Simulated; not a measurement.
# One crystal, many levels of theory: SnSSe/SnSSe (1T multilayer)

Wanted: a ladder of band gaps for SnSSe/SnSSe (1T multilayer), cheapest first.

Method: density functionals, hybrids and G0W0, plane waves, PAW.

## 1. The starting structure

The cell holds 6 atoms: 2 Sn, 2 S and 2 Se. Cell: a = 3.754 Å, b = 3.754 Å, c = 41.200 Å, α = 90.0°, β = 90.0°, γ = 120.0°. Regions: layer 1 (SnSSe), 3 atoms (1 Sn, 1 S and 1 Se); layer 2 (SnSSe), 3 atoms (1 Sn, 1 S and 1 Se). Vacuum lies along c.

The structure was relaxed with PBE-D3(BJ). At the settings of the band run the largest force is still 0.10 eV/Å. The runs that relaxed it are not among those shown. The Coulomb interaction is cut off across the vacuum.

## 2. PBE on the 6×6×1 mesh

Levels along a band path, at the cheap level, show where the edges lie and whether the meshes to come will hold them.

This step: DFT, PBE, plane waves, PAW; PAW set soft_1.

input.yaml reads:

```yaml
crystal:
  lattice:
    - [3.7538107982, 0.0, 0.0]
    - [-1.8769053991, 3.2508955122, 0.0]
    - [0.0, 0.0, 41.2]
  atoms:
    - { symbol: Sn, position: [0.0, 0.0, 0.4302469674] }
    - { symbol: S, position: [0.3333333333, 0.6666666667, 0.4656831609] }
    - { symbol: Se, position: [0.6666666667, 0.3333333333, 0.391043092] }
    - { symbol: Sn, position: [0.0, 0.0, 0.5735173922] }
    - { symbol: S, position: [0.3333333333, 0.6666666667, 0.608956908] }
    - { symbol: Se, position: [0.6666666667, 0.3333333333, 0.5343560143] }
  periodic: [true, true, false]
kpoints:
  mp_grid: { grid: [6, 6, 1] }
  band_path:
    path:
      - [0, 0, 0]
      - [0.5, 0, 0]
      - [0.3333333333333, 0.3333333333333, 0]
      - [0, 0, 0]
    npoints: 10
hamiltonian:
  xc: pbe
  pseudopotentials: { kind: paw, paw: { folder: soft_1 } }
scf:
  occupations: { method: fermi_dirac, width: 0.02 }
  n_extra_bands: 6
output:
  eigenvalues: true
  forces: true
  stress: true
  write_density: true
  write_potential: true
  elf: true
  volumetric_format: npy
```

Started as:

```bash
$ dft run input.yaml --threads 4 --pin off --max-ram 17510MiB --backend cpu --events-out ev --progress --plain --runs-dir out
```

Numbers of over 12 decimals in the logs are rounded to 6 here.

Log:

```text
scf.n_extra_bands = 6 over 36 filled bands (N_el = 72.0): the run solves 42 bands
Engine: dft, aarch64-unknown-linux-gnu
Pseudopotentials: kind: paw
Pseudopotential: Sn, paw, valence charge 14, recommended cutoff 420 eV (normal), soft_1/Sn.paw
Pseudopotential: S, paw, valence charge 6, recommended cutoff 420 eV (normal), soft_1/S.paw
Pseudopotential: Se, paw, valence charge 16, recommended cutoff 420 eV (normal), soft_1/Se.paw
Functional definition: PBE
  parameter kappa = 0.804
  parameter beta = 0.066725
  exchange = pbe_x(kappa = kappa, mu = beta*pi^2/3)
  correlation = pbe_c(beta = beta)
Crystal: 6 atoms, lattice volume = 502.774 Å³
Basis set: ecut = 420 eV, 9893 PW (Γ), exchange–correlation on 54×54×576 points (8 copies of the dense FFT grid, shifted against one another)
Bands: 42, of which v1, the nominal top of the filled ones, is band 36 counted from 1 (35 counted from 0)
Symmetry: 6 space group operations
Space group: P3m1 (ITA 156), of the structure as read, at distance tolerance 8.0e-5 Å
k-points: 7 of 36 (time reversal used)
Non-local potential: Sn, projectors of the file, l = 0: 2, l = 1: 2, l = 2: 2, l = 3: 1
Non-local potential: S, projectors of the file, l = 0: 2, l = 1: 2, l = 2: 1
Non-local potential: Se, projectors of the file, l = 0: 2, l = 1: 2, l = 2: 3, l = 3: 1
PAW form: soft (Blöchl's): semilocal exchange-correlation on the pseudo side does not see the compensation charge
PAW one-centre angular grid: Sn, 590 points (default); XC on 64 Gauss nodes
PAW one-centre angular grid: S, 110 points (default); XC on 64 Gauss nodes
PAW one-centre angular grid: Se, 590 points (default); XC on 64 Gauss nodes
Initial density: superposition of atomic densities (neutral atoms: chi_scale 0, normalization atom)
Initial wavefunctions: pseudopotential atomic-orbital guess
Functional: x = pbe(κ = 0.804, μ = 0.219515), c = pbe(β = 0.066725)
SCF iter   1: F=—  HF=-24793.673367 eV  |F-HF|=—  |Δ(HF+E_count)|=         —  Δρ=1.91e-2  dr2=2.99e0  ethr=3.10e-3  ⟨swp⟩=17.9  Hψ=1951  notcnv=0
preconditioner: auto → Resta (q_TF=auto, 1.973 Å⁻¹)  ε∞=1.6  [insulator: Δε(μ)=1.154 eV  Ē_g=14.886 eV  σ=0.020 eV  W_gap=1.00  n_scr=54 (ndim 8)  ℏωp=11.9 eV  f_vac=0.694  D(μ)=0.00/eV (n_scr^D=0)  ε∞_Penn≈1.6  vacuum switching on, ρ_ref=1.6e-2 e/Å³]
SCF iter   2: F=—  HF=-24792.982345 eV  |F-HF|=—  |Δ(HF+E_count)|=   6.91e-1  Δρ=8.70e-3  dr2=1.19e0  ethr=3.10e-3  ⟨swp⟩=4.3  Hψ=586  notcnv=0  defer=13
SCF iter   3: F=—  HF=-24793.263719 eV  |F-HF|=—  |Δ(HF+E_count)|=   2.81e-1  Δρ=9.04e-3  dr2=1.34e1  ethr=1.66e-3  ⟨swp⟩=4.4  Hψ=506  notcnv=0  defer=11  recentre
SCF iter   4: F=—  HF=-24792.914597 eV  |F-HF|=—  |Δ(HF+E_count)|=   3.49e-1  Δρ=4.96e-3  dr2=4.68e-1  ethr=1.66e-3  ⟨swp⟩=4.6  Hψ=755  notcnv=0  defer=8
SCF iter   5: F=—  HF=-24792.887650 eV  |F-HF|=—  |Δ(HF+E_count)|=   2.69e-2  Δρ=2.13e-3  dr2=1.31e-1  ethr=6.50e-4  ⟨swp⟩=3.6  Hψ=428  notcnv=0  defer=9
SCF iter   6: F=—  HF=-24792.880212 eV  |F-HF|=—  |Δ(HF+E_count)|=   7.44e-3  Δρ=1.16e-3  dr2=4.10e-2  ethr=1.82e-4  ⟨swp⟩=3.0  Hψ=439  notcnv=0  defer=13
SCF iter   7: F=—  HF=-24792.876009 eV  |F-HF|=—  |Δ(HF+E_count)|=   4.20e-3  Δρ=3.90e-4  dr2=1.29e-3  ethr=5.69e-5  ⟨swp⟩=4.3  Hψ=435  notcnv=0  defer=13
SCF iter   8: F=—  HF=-24792.876056 eV  |F-HF|=—  |Δ(HF+E_count)|=   4.65e-5  Δρ=1.82e-4  dr2=1.12e-3  ethr=1.79e-6  ⟨swp⟩=3.7  Hψ=648  notcnv=0  defer=12
SCF iter   9: F=—  HF=-24792.875908 eV  |F-HF|=—  |Δ(HF+E_count)|=   1.48e-4  Δρ=6.48e-5  dr2=1.37e-4  ethr=1.55e-6  ⟨swp⟩=2.4  Hψ=390  notcnv=0  defer=11
SCF iter  10: F=—  HF=-24792.875900 eV  |F-HF|=—  |Δ(HF+E_count)|=   7.91e-6  Δρ=2.59e-5  dr2=8.22e-6  ethr=1.90e-7  ⟨swp⟩=2.9  Hψ=462  notcnv=0  defer=11
SCF iter  11: F=—  HF=-24792.875987 eV  |F-HF|=—  |Δ(HF+E_count)|=   8.71e-5  Δρ=1.75e-5  dr2=4.04e-6  ethr=1.14e-8  ⟨swp⟩=3.0  Hψ=582  notcnv=0  defer=11
SCF iter  12: F=—  HF=-24792.875986 eV  |F-HF|=—  |Δ(HF+E_count)|=   6.99e-7  Δρ=7.98e-6  dr2=1.33e-6  ethr=5.61e-9  ⟨swp⟩=2.6  Hψ=423  notcnv=0  defer=11
SCF iter  13: F=-24792.875986 eV  HF=-24792.875986 eV  |F-HF|=1.92e-8  |Δ(HF+E_count)|=   1.70e-7  Δρ=2.18e-6  dr2=4.42e-8  ethr=1.39e-10  ⟨swp⟩=26.1  Hψ=3333  notcnv=0
SCF 1 converged in 13 iterations: F = -24792.875986 eV  dr2 = 4.42e-8
[...]
NSCF: frozen V_eff on 31 k-points
SCF converged after 13 iterations
Free energy (F): -24792.875986 eV
Harris-Foulkes:  -24792.875986 eV  (|F-HF|=1.92e-8)
Internal energy: -24792.875986 eV  (E = F + TS)
E sigma→0 (E₀):  -24792.875986 eV
Fermi energy:    -5.711692 eV
--- Per-component energies (eV) ---
  E_band       = -1960.816655
  E_kinetic    = 768.238153
  E_local      = -262858.029156  (includes V_loc(G=0)·N_el)
  E_nonlocal   = -349.527177
  E_hartree    = 131015.875745
  E_xc         = -597.539453
  E_vxc        = -504.085726  (∫ρ·V_xc dr)
  E_paw        = -14220.596728  (= ΣΔE_a)
  E_vpaw       = -1049.136288  (= ΣTr[D̂ρ^β])
  E_aug_tail   = -0.000163  (compensation charges beyond the density's cutoff)
  E_ewald      = 121448.702794
  E_smearing   = -0.000000  (= −TS)
  E_closure    = -0.000000  (closes the sum)
  Σ components = -24792.875986   (vs F -24792.875986, Δ=0.00e0)
--- Forces (eV/Å), atoms counted from 1 ---
  atom   1  Sn    -0.00000000    -0.00000000    -0.06157628
  atom   2  S      0.00000000     0.00000000    -0.02361267
  atom   3  Se    -0.00000000    -0.00000000    -0.09621806
  atom   4  Sn     0.00000000    -0.00000000     0.07094405
  atom   5  S      0.00000000     0.00000000     0.08072700
  atom   6  Se     0.00000000    -0.00000000     0.02972924
  max |Σ_I F_I| component: 6.72e-6 eV/Å
--- 2D stress c σ (N/m, compression-positive) ---
        2.382541       0.000000       0.000000
        0.000000       2.382541       0.000000
        0.000000       0.000000       0.000000
  P = ½ c Tr σ = 2.3825 N/m
--- Band table (eV; the first three rows and the last of 7) ---
  k-point 0: bands = [... 32 lower, -6.2835, -6.2835, -6.1163, -6.1163, -4.6999, -3.9077, -2.9820, -2.7161, ... 2 higher]
  k-point 1: bands = [... 32 lower, -7.3092, -6.5491, -6.3871, -6.1636, -4.0117, -3.6982, -2.2188, -1.8500 (-1.8500°), ... 2 higher]
  k-point 2: bands = [... 32 lower, -7.2343, -6.7281, -6.6599, -6.3711, -4.8778, -4.4979, -1.9829, -1.6683, ... 2 higher]
  k-point 6: bands = [... 32 lower, -7.5737, -7.4116, -6.8465, -6.7221, -4.5350, -3.8688, -1.1267, -1.0187, ... 2 higher]
  ° read free of the cell's end (the report's vacuum.weakly_bound_levels)
```

Elapsed: 17 s, on 4 threads of Arm Neoverse V1, shared host; peak memory 1 GiB.

Numbers from this step:

```
filled bands                    : 36
gap                             : 0.8119 eV
valence top at                  : k = (0.050, 0.000, 0.000)
conduction bottom at            : M
least direct gap                : 1.180 eV
cell height                     : 41.2 Å
thickness between outer atoms   : 8.978 Å
ionisation potential (top face) : 6.382 eV
electron affinity (top face)    : 5.570 eV
```

The gap is indirect, with the least direct gap 0.37 eV higher.

## 3. PBE+SOC on the 6×6×1 mesh

The many-body steps leave out spin-orbit coupling, so its effect is taken from a two-component run, with twice the bands.

This step: DFT, PBE with spin-orbit coupling, plane waves, PAW; PAW set soft_1.

input.yaml, as its differences from that of step 2:

```diff
@@ -17,13 +17,16 @@
     path:
-      - [0, 0, 0]
-      - [0.5, 0, 0]
-      - [0.3333333333333, 0.3333333333333, 0]
-      - [0, 0, 0]
-    npoints: 10
+      - [0.0, 0.0, 0.0]
+      - [0.5, 0.0, 0.0]
+      - [0.3333333333, 0.3333333333, 0.0]
+      - [0.05, 0.0, 0.0]
+    npoints: 1
 hamiltonian:
   xc: pbe
-  pseudopotentials: { kind: paw, paw: { folder: soft_1 } }
+  pseudopotentials: { kind: paw_fr, paw: { folder: soft_1 } }
 scf:
   occupations: { method: fermi_dirac, width: 0.02 }
-  n_extra_bands: 6
+  n_extra_bands: 12
+magnetization:
+  noncollinear: true
+  spin_orbit: true
 output:
@@ -32,5 +35 @@
   stress: true
-  write_density: true
-  write_potential: true
-  elf: true
-  volumetric_format: npy
```

Log:

```text
[...]
non-collinear run that drives no moment, with spin-orbit: no starting moment large enough to seed its density (crystal.atoms[].spin), no starting occupations that ask for one, no magnetisation constraint and no magnetic field, so the semilocal B_xc is pinned to zero
Crystal: 6 atoms, lattice volume = 502.774 Å³
Basis set: ecut = 420 eV, 9893 PW (Γ), exchange–correlation on 54×54×576 points (8 copies of the dense FFT grid, shifted against one another)
Bands: 84, of which v1, the nominal top of the filled ones, is band 72 counted from 1 (71 counted from 0)
Symmetry: 6 space group operations + 6 with time reversal
[...]
k-points: 7 of 36 (time reversal used)
Projection manifold: j_resolved (fully-relativistic pseudo-atomic orbitals)
[...]
atom   3  Se    -0.00000000    -0.00000000    -0.09991510
  atom   4  Sn     0.00000000    -0.00000000     0.07696089
  atom   5  S      0.00000000     0.00000000     0.07802004
  atom   6  Se     0.00000000    -0.00000000     0.02628507
  max |Σ_I F_I| component: 2.16e-5 eV/Å
--- 2D stress c σ (N/m, compression-positive) ---
        2.382688       0.000000       0.000000
        0.000000       2.382688       0.000000
        0.000000       0.000000       0.000000
  P = ½ c Tr σ = 2.3827 N/m
--- Band table (eV; the first three rows and the last of 7) ---
  k-point 0: bands = [... 68 lower, -6.1412, -6.1412, -5.9741, -5.9741, -4.6884, -4.6884, -3.8957, -3.8957, ... 8 higher]
  k-point 1: bands = [... 68 lower, -6.3744, -6.3679, -6.1510, -6.1329, -4.0323, -3.9869, -3.7185, -3.6665, ... 8 higher]
  k-point 2: bands = [... 68 lower, -6.6503, -6.6416, -6.3539, -6.3519, -4.8888, -4.8552, -4.5075, -4.4751, ... 8 higher]
  k-point 6: bands = [... 68 lower, -6.9155, -6.7981, -6.7190, -6.6981, -4.5640, -4.4967, -3.9008, -3.8246, ... 8 higher]
  ° read free of the cell's end (the report's vacuum.weakly_bound_levels)
[key lines of the parts left out:]
SCF converged after 11 iterations
Magnetization: |M| = 0.0000 μB,  M = (+0.0000, +0.0000, +0.0000) μB
Free energy (F): -24797.493342 eV
Fermi energy:    -5.645678 eV
```

It took 62 s on 4 threads; peak memory 3.1 GiB.

Numbers from this step:

| Property | Result |
| --- | --- |
| gap | 0.6787 eV |
| valence top at | Γ |
| conduction bottom at | M |
| least direct gap | 1.179 eV |
| cell height | 41.2 Å |
| thickness between outer atoms | 8.978 Å |
| ionisation potential (top face) | 6.245 eV |
| electron affinity (top face) | 5.566 eV |

The gap stands −0.13 eV against PBE.

## 4. HSE06 on the 6×6×1 mesh

The screened hybrid is the usual rung above semilocal functionals: a quarter of exact exchange, cut off beyond a few ångström.

This step: DFT, HSE06, plane waves, PAW; PAW set soft_1.

input.yaml, as its differences from that of step 3:

```diff
@@ -23,13 +23,8 @@
 hamiltonian:
-  xc: pbe
-  pseudopotentials: { kind: paw_fr, paw: { folder: soft_1 } }
+  xc: hse06
+  pseudopotentials: { kind: paw, paw: { folder: soft_1 } }
 scf:
-  occupations: { method: fermi_dirac, width: 0.02 }
-  n_extra_bands: 12
-magnetization:
-  noncollinear: true
-  spin_orbit: true
+  occupations: { method: fixed }
+  n_extra_bands: 6
 output:
   eigenvalues: true
-  forces: true
-  stress: true
```

Log:

```text
[...]
davidson cushion auto → on  (no smearing: the cushion is to keep the highest requested band from converging to the state above it; pin scf.eigensolver.cushion to override)
Crystal: 6 atoms, lattice volume = 502.774 Å³
Basis set: ecut = 420 eV, 9893 PW (Γ)
Bands: 42, of which v1, the nominal top of the filled ones, is band 36 counted from 1 (35 counted from 0)
Symmetry: 6 space group operations
[...]
k-points: 7 of 36 (time reversal used)
[...]
k-point 0: bands = [... 32 lower, -6.8661, -6.8661, -6.6542, -6.6542, -4.4805, -3.6553, -2.7218, -2.4102, ... 2 higher]
  k-point 1: bands = [... 32 lower, -7.9774, -7.1789, -6.9741, -6.7078, -3.7753, -3.4131, -1.9131, -1.4943, ... 2 higher]
  k-point 2: bands = [... 32 lower, -7.9464, -7.3680, -7.2723, -6.9404, -4.7232, -4.2948, -1.6607, -1.3171, ... 2 higher]
  k-point 6: bands = [... 32 lower, -8.3120, -8.1002, -7.5150, -7.3432, -4.3334, -3.5823, -0.7622, -0.6123, ... 2 higher]
  the weakly bound empty levels are not read free of the cell's end (exact_exchange)
[key lines of the parts left out:]
Free energy (F): -24805.190028 eV
Fermi energy:    -6.654213 eV
```

Run time: 4.8 min. Hardware: 4 threads; peak memory 9.1 GiB; 18 min of CPU time.

This step gave:

```yaml
gap: 1.470 eV
valence_top_at: k = (0.050, 0.000, 0.000)
conduction_bottom_at: M
least_direct_gap: 1.884 eV
ionisation_potential_top_face: 6.940 eV
electron_affinity_top_face: 5.470 eV
```

The gap stands +0.66 eV against PBE.

## 5. G0W0@PBE, 6×6×1 mesh, 598 empty bands, screening to 65 eV, PAW set soft_1 files

Now the one-shot GW correction: screening in the RPA, then the self-energy of the levels asked for. This step takes PAW set soft_1 files.

This step: G0W0 on PBE, plane waves, PAW; PAW set soft_1.

input.yaml, as its differences from that of step 4:

```diff
@@ -15,11 +15,4 @@
   mp_grid: { grid: [6, 6, 1] }
-  band_path:
-    path:
-      - [0.0, 0.0, 0.0]
-      - [0.5, 0.0, 0.0]
-      - [0.3333333333, 0.3333333333, 0.0]
-      - [0.05, 0.0, 0.0]
-    npoints: 1
 hamiltonian:
-  xc: hse06
+  xc: pbe
   pseudopotentials: { kind: paw, paw: { folder: soft_1 } }
@@ -27,4 +20,8 @@
   occupations: { method: fixed }
-  n_extra_bands: 6
-output:
-  eigenvalues: true
+  convergence: { dr2_threshold: 1.0e-10 }
+gw:
+  n_empty_bands: 598
+  ecut_chi: 65.0
+  qp_bands: [v2, c2]
+  qp_kpoints: band_edges
+  screening: { model: contour_deformation }
```

Log:

```text
[...]
Crystal: 6 atoms, lattice volume = 502.774 Å³
Basis set: ecut = 420 eV, 9893 PW (Γ)
Bands: 44, of which v1, the nominal top of the filled ones, is band 36 counted from 1 (35 counted from 0)
Symmetry: 6 space group operations
[...]
k-points: 7 of 36 (time reversal used)
[...]
1    38     -3.6980   -11.8399    -3.2723   -15.7434  0.7320    -3.0518    -3.0668  root
[...]
6    35     -6.8464   -17.5356     2.2725   -14.8793  0.7010    -7.2368    -7.2302  root
     6    36     -6.7220   -17.4052     2.0138   -15.0059  0.7144    -7.1138    -7.1075  root
     6    37     -4.5349   -10.8861    -3.0425   -14.4782  0.7411    -3.9756    -3.9853  root
     6    38     -3.8686   -11.4717    -3.3762   -15.4769  0.7235    -3.2170    -3.2396  root
[key lines of the parts left out:]
SCF converged after 16 iterations
Free energy (F): -24792.876062 eV
Fermi energy:    -6.116154 eV
```

Wall time 19 min (4 threads); peak memory 8.1 GiB.

Numbers from this step:

```
bands summed                                 : 634
plane waves in the screening matrix          : 637
G0W0 gap on the mesh                         : 1.632 eV
k of the valence top                         : 0, 0, 0
k of the conduction bottom                   : 0, -0.5, 0
starting gap on the mesh                     : 0.8123 eV
least direct G0W0 gap on the computed points : 2.007 eV
```

The gap on the mesh goes from 0.81 eV to 1.63 eV, a correction of +0.82 eV. Between the two edge states, bare exchange in place of the xc potential would open the gap by 5.32 eV, and correlation takes back 4.50 eV.

## 6. Gap and cost by level

Times are wall times on 4 threads of Arm Neoverse V1, shared host, good to a factor of about two. G0W0 rows are gaps on the mesh, lowered by the amount that the mesh misses the start's edges, a rough step that assumes the same correction there, and left as they are where G0W0 moved an edge. Each GW time includes its own self-consistent start, and the row with a band path holds that path's cost.

| level | mesh | empty bands, cutoff | gap (eV) | least direct gap (eV) | time |
| --- | --- | --- | --- | --- | --- |
| PBE | 6×6×1 | - | 0.81 | 1.18 | 17 s |
| PBE+SOC | 6×6×1 | - | 0.68 | 1.18 | 62 s |
| HSE06 | 6×6×1 | - | 1.47 | 1.88 | 4.8 min |
| G0W0@PBE | 6×6×1 | 598, 65 eV | 1.63 | - | 19 min |

## 7. Outcome

* PBE: 0.81 eV
* PBE+SOC: 0.68 eV
* HSE06: 1.47 eV
* G0W0@PBE: 1.63 eV (634 bands)
* how G0W0 is read: gap on the mesh, lowered by the amount that the mesh misses the start's edges, a rough step that assumes the same correction there
* known limits: not at the basis limit; coarse mesh for a sheet; no spin-orbit coupling

What this shows: The lowest rung within 0.25 eV of G0W0@PBE is HSE06 (1.47 eV). Of the functionals, HSE06 lies nearest G0W0@PBE (−0.16 eV), at 0.26 times its time. Spin-orbit coupling changes the PBE gap by −0.13 eV; only rows marked SOC hold it. Bands and cutoff are finite, so the gap is not at the basis limit. The miss can reach some tenths of an eV and take either sign; the mesh is an error of its own. The mesh in the plane is coarse for a sheet; gap and any exciton binding can still move on denser ones.

[Paths, hosts, dates, memory and timing lines, banners, echoed tables and standing remarks are left out of the program output.]

[Logs are printed without paths, hosts, clocks, repeated set-up lines and the standing remarks that a program may print on its own settings, such as how far it seeks lower states.]

[Runs of the session that timed out or met a known fault of the program may be left out.]

[Cells called generated may have been cut or substituted from an entry of the Crystallography Open Database or the Materials Project.]

[Hosts, paths, dates, database ids (printed as entryN), source tags and the programs' standing remarks are cut or masked in the printed files.]
